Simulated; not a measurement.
# What other settings do to the phonons of MgO(001) slab, 2 layers, part 2 of 2

Which inputs matter for the phonons of MgO(001) slab, 2 layers, and which break the run?

DFT PBEsol, scalar-relativistic, plane waves, PAW; PAW set soft_1.

So far, highest frequency on the path or at a solved wavevector (cm⁻¹): step 3 (phonons on a q mesh) 681.

## (4) Test: a larger cell

The change under test: a larger cell. A larger cell should soften most modes. Against the base run the input also has a 2×2×1 q mesh, its own field response in place of the typed tensors and a cap on SCF iterations.

Input file input.yaml:

```yaml
crystal:
  lattice:
    - [2.1565288634, 2.1565288634, 0.0]
    - [-2.1565288634, 2.1565288634, 0.0]
    - [0.0, 0.0, 29.6906054908]
  atoms:
    - { symbol: Mg, position: [0.0, 0.0, 0.2320661251] }
    - { symbol: Mg, position: [0.5, 0.5, 0.3072054638] }
    - { symbol: O, position: [0.5, 0.5, 0.2302099025] }
    - { symbol: O, position: [0.0, 0.0, 0.3090616865] }
  periodic: [true, true, false]
kpoints:
  mp_grid: { grid: [8, 8, 1] }
hamiltonian:
  xc: pbesol
  pseudopotentials: { kind: paw, paw: { folder: soft_1 }, xc_functional: pbe }
scf:
  occupations: { method: fixed }
  max_iter: 50
output:
  eigenvalues: true
phonons:
  method: dfpt
  dielectric: true
  qmesh: [2, 2, 1]
  temperatures: { t_max: 1000, t_step: 50 }
  qpath:
    path: [[0.0, 0.0, 0.0], [0.0, 0.5, 0.0], [0.5, 0.5, 0.0], [0.0, 0.0, 0.0]]
    npoints: 10
  isolated: true
```

Launch:

```
> dft run input.yaml --threads 8 --pin off --max-ram 16384MiB --backend cpu --events-out ev --progress --plain --runs-dir out
```

Numbers of over 12 decimals in the logs are rounded to 6 here.

What it wrote:

```text
[...]
Crystal: 4 atoms, lattice volume = 276.159 Å³
Basis set: ecut = 420 eV, 5323 PW (Γ), exchange–correlation on 48×48×400 points (8 copies of the dense FFT grid, shifted against one another)
Bands: 20, of which v1, the nominal top of the filled ones, is band 16 counted from 1 (15 counted from 0)
Symmetry: 16 space group operations
k-points: 21 of 64 (irreducible under 2 space group operations, time reversal used)
[...]
SCF iter   1: F=—  HF=-4954.290628 eV  |F-HF|=—  |Δ(HF+E_count)|=         —  Δρ=6.22e-2  dr2=1.36e1  ethr=3.10e-3  ⟨swp⟩=6.7  Hψ=2190  notcnv=0  defer=32
[...]
SCF iter  10: F=-4950.280269 eV  HF=-4950.280269 eV  |F-HF|=2.55e-11  |Δ(HF+E_count)|=   4.92e-9  Δρ=1.34e-7  dr2=3.07e-11  ethr=1.00e-12  ⟨swp⟩=18.9  Hψ=4455  notcnv=0
SCF 1 converged in 10 iterations: F = -4950.280269 eV  dr2 = 3.07e-11
[...]
Bands: 17, of which v1, the nominal top of the filled ones, is band 16 counted from 1 (15 counted from 0)
k-points: 15 of 100 (irreducible under 8 space group operations)
[...]
Eigensolver: Dense (15 Hₖ)
SCF iter   1: F=—  HF=-4950.277571 eV  |F-HF|=—  |Δ(HF+E_count)|=         —  Δρ=1.32e-4  dr2=1.06e-5  ethr=1.00e-1
[...]
SCF iter   4: F=-4950.277574 eV  HF=-4950.277574 eV  |F-HF|=4.75e-9  |Δ(HF+E_count)|=   1.67e-7  Δρ=1.39e-6  dr2=2.11e-9  ethr=2.17e-9
SCF 1 converged in 4 iterations: F = -4950.277574 eV  dr2 = 2.11e-9
[...]
SCF converged after 10 iterations
Free energy (F): -4950.280269 eV
[...]
Internal energy: -4950.280269 eV  (E = F + TS)
E sigma→0 (E₀):  -4950.280269 eV
Fermi energy:    -5.357311 eV
[...]
--- Band table (eV; the first three rows and the last of 21) ---
  k-point 0: bands = [... 12 lower, -5.8394, -5.8394, -5.3573, -5.3573, -2.2637, -1.0165 (-1.0166°), 0.0674, 0.3001]
  k-point 1: bands = [... 12 lower, -5.9142, -5.8090, -5.7024, -5.3617, -1.7518, -0.8303 (-0.8304°), 0.3453, 0.5483]
  k-point 2: bands = [... 12 lower, -6.6293, -5.7264, -5.6072, -5.3807, -0.7137 (-0.7137°), -0.3225 (-0.3225°), 1.1388, 1.2745]
  k-point 20: bands = [... 12 lower, -7.1015, -7.1015, -5.7507, -5.7507, 2.6915, 2.6915, 4.1987, 4.1987]
  ° read free of the cell's end (the report's vacuum.weakly_bound_levels)
[...]
ASR residual: 6.686e-4 → 0.000e0 eV/Å²; symmetrization residual: 3.646e-6 eV/Å²
[...]
ASR residual per site (eV/Å²): 6.69e-4 1.53e-4 1.35e-4 1.39e-4
[...]
ε∞ (high-frequency dielectric tensor):
        1.457694     0.000000     0.000000
        0.000000     1.457694     0.000000
        0.000000     0.000000     1.138222
[...]
1.081394     0.000000     0.000000
        0.000000     1.081394     0.000000
        0.000000     0.000000     0.326578
[...]
Born effective charges Z* (e; rows j = field, columns β = displacement):
    site 0:
         2.09279   -0.00000    0.00000
        -0.00000    2.09279    0.00000
        -0.00000    0.00000    0.49817
    site 1:
         2.09279   -0.00000    0.00000
        -0.00000    2.09279   -0.00000
        -0.00000    0.00000    0.49817
    site 2:
        -2.09279    0.00000   -0.00000
         0.00000   -2.09279   -0.00000
        -0.00000    0.00000   -0.49817
    site 3:
        -2.09279   -0.00000    0.00000
         0.00000   -2.09279   -0.00000
         0.00000   -0.00000   -0.49817
  Z* charge neutrality: 1.644e-3 e pre-enforcement
[...]
optical modes at Γ without the LO–TO term, one row a degenerate level:
      ω (cm⁻¹)  modes    IR ((D/Å)²/amu)
        174.20      1             0.0000
        195.00      2             0.0000
        306.32      2            41.8921
        323.90      2             0.0000
        443.33      1             0.0000
        487.16      1             1.1869
--- Phonons (arbitrary-q DFPT): 3 irreducible q on the 2×2×1 mesh ---
[...]
interpolated dispersion: 31 rows × 12 modes
[...]
```

Wall time 71 s (8 threads of Arm Neoverse V2, shared host); peak memory 1.2 GiB; 7.6 min of CPU time.

The run finished. A setting was moved off its sound value on purpose, so it serves as a test and not as the result.

The fault put into the input: a cell 6 % too long on each side.

## (5) Test: no field response

The change under test: no field response. Without Born charges the interpolation lacks the dipole term. Against the base run the input also has a 2×2×1 q mesh.

input.yaml, the sections that differ from step 4:

```yaml
crystal:
  lattice:
    - [2.0344611919, 2.0344611919, 0.0]
    - [-2.0344611919, 2.0344611919, 0.0]
    - [0.0, 0.0, 28.01000518]
  atoms:
    - { symbol: Mg, position: [0.0, 0.0, 0.2320661251] }
    - { symbol: Mg, position: [0.5, 0.5, 0.3072054638] }
    - { symbol: O, position: [0.5, 0.5, 0.2302099025] }
    - { symbol: O, position: [0.0, 0.0, 0.3090616865] }
  periodic: [true, true, false]
scf:
  occupations: { method: fixed }
phonons:
  method: dfpt
  qmesh: [2, 2, 1]
  temperatures: { t_max: 1000, t_step: 50 }
  qpath:
    path: [[0.0, 0.0, 0.0], [0.0, 0.5, 0.0], [0.5, 0.5, 0.0], [0.0, 0.0, 0.0]]
    npoints: 10
# kpoints, hamiltonian, output: as in step 4
```

What it wrote:

```text
[...]
Crystal: 4 atoms, lattice volume = 231.869 Å³
Basis set: ecut = 420 eV, 4521 PW (Γ), exchange–correlation on 40×40×384 points (8 copies of the dense FFT grid, shifted against one another)
Bands: 20, of which v1, the nominal top of the filled ones, is band 16 counted from 1 (15 counted from 0)
Symmetry: 16 space group operations
k-points: 15 of 64 (irreducible under 8 space group operations)
[...]
SCF iter   1: F=—  HF=-4955.006042 eV  |F-HF|=—  |Δ(HF+E_count)|=         —  Δρ=6.90e-2  dr2=1.35e1  ethr=3.10e-3  ⟨swp⟩=8.3  Hψ=1758  notcnv=0  defer=21
[...]
SCF iter  12: F=-4950.760388 eV  HF=-4950.760388 eV  |F-HF|=2.18e-11  |Δ(HF+E_count)|=  6.09e-11  Δρ=2.07e-8  dr2=1.15e-12  ethr=1.00e-12  ⟨swp⟩=17.5  Hψ=2610  notcnv=0
SCF 1 converged in 12 iterations: F = -4950.760388 eV  dr2 = 1.15e-12
[...]
SCF converged after 12 iterations
Free energy (F): -4950.760388 eV
[...]
Internal energy: -4950.760388 eV  (E = F + TS)
E sigma→0 (E₀):  -4950.760388 eV
Fermi energy:    -5.278123 eV
[...]
--- Band table (eV; the first three rows and the last of 15) ---
  k-point 0: bands = [... 12 lower, -5.8577, -5.8577, -5.2781, -5.2781, -1.6662 (-1.6662°), -0.7954 (-0.7960°), 0.2427, 0.4488]
  k-point 1: bands = [... 12 lower, -5.9055, -5.8316, -5.8194, -5.2947, -1.2177 (-1.2177°), -0.5896 (-0.5900°), 0.5562, 0.7154]
  k-point 2: bands = [... 12 lower, -6.8471, -5.7584, -5.7433, -5.3447, -0.2281 (-0.2282°), -0.0089 (-0.0090°), 1.4460, 1.5090]
  k-point 14: bands = [... 12 lower, -7.3508, -7.3508, -5.8680, -5.8680, 4.0654, 4.0654, 4.7362, 4.7362]
  ° read free of the cell's end (the report's vacuum.weakly_bound_levels)
[...]
ASR residual: 3.559e-4 → 0.000e0 eV/Å²; symmetrization residual: 3.531e-6 eV/Å²
[...]
ASR residual per site (eV/Å²): 2.67e-4 3.56e-4 2.14e-4 1.48e-4
[...]
--- Phonons (arbitrary-q DFPT): 3 irreducible q on the 2×2×1 mesh ---
[...]
interpolated dispersion: 31 rows × 12 modes
[...]
zero-point energy: 0.285432 eV/cell   skipped modes (ω ≤ 0): 5, of them read as no rigid motion or as one in doubt: 2 (1.653e-2 modes/cell left out, lowest -14.97 cm⁻¹)   left out of the sums: 1.89e-3 of the cell's modes: C_V's classical limit lies that fraction below 3 k_B per atom; for a crystal, a wire or a layer, F and S can be off by more, and a phonons.interpolated_qmesh denser along its periods is the remedy for the sampling
```

Wall time 37 s (8 threads); peak memory 0.99 GiB.

This step gave:

| Item | Value |
| --- | --- |
| lowest frequency on the path | -14.93 cm⁻¹ |
| highest frequency on the path or at a solved wavevector | 604.2 cm⁻¹ |
| lowest mode on the q mesh (acoustic modes at Γ apart) | 215.3 cm⁻¹ |

Frequencies (cm⁻¹) solved at each irreducible wavevector; negative means imaginary. Frequencies by wavevector, by row:

```csv
q in reciprocal lattice units,star,mode 1,mode 2,mode 3,mode 4,mode 10,mode 11,mode 12
0 0 0,1,0,0,0,215.3,504.7,504.7,550.5
0 -0.5 0,2,254,254,298.7,298.7,513.7,599.2,599.2
-0.5 -0.5 0,1,227.8,227.8,271.7,271.7,558,586.2,586.2
```

Without the LO-TO term. Patterns of degenerate modes are one choice out of their space. Modes at Γ, with each element's share of the kinetic energy:

```csv
mode,frequency (cm⁻¹),symmetry,Mg %,O %
1,0.0,acoustic,60,40
2,0.0,acoustic,60,40
3,0.0,acoustic,60,40
4,215.3,Eg,66,34
5,215.3,Eg,66,34
6,288.3,A1g,72,28
7,471.4,A1g,28,72
8,488.5,Eu,40,60
9,488.5,Eu,40,60
10,504.7,Eg,34,66
11,504.7,Eg,34,66
12,550.5,A2u,40,60
```

With no field response the modes at Γ move by less than 0.1 cm⁻¹.

## (6) Outcome

* highest optical mode at the zone centre (no LO-TO term), base: 551 cm⁻¹
* lowest optical zone-centre mode, base: 215 cm⁻¹
* highest optical mode at the zone centre (no LO-TO term), no field response: 551 cm⁻¹
* lowest optical zone-centre mode, no field response: 215 cm⁻¹

In words: Of the tests that ran, the largest move (182.2 cm⁻¹) comes with a larger cell. With a larger cell the modes at Γ move by up to 182.2 cm⁻¹, and the result is not to be trusted. With no field response the modes at Γ move by less than 0.1 cm⁻¹. In a sheet or slab the interpolated bending branch near Γ is rough, since the rotational sum rule isn't imposed. Dielectric tensors refer to the cell with its vacuum. The PAW files were made for PBE and serve the other functionals too. The starting cell was built on a prototype and not taken from a measurement. These are harmonic frequencies at zero temperature: anharmonic shifts, linewidths and thermal expansion are left out.

[Logs are printed without paths, hosts, clocks, repeated set-up lines and the standing remarks that a program may print on its own settings, such as how far it seeks lower states.]

[Hosts, paths, dates, database ids (printed as entryN), source tags and the programs' standing remarks are cut or masked in the printed files.]
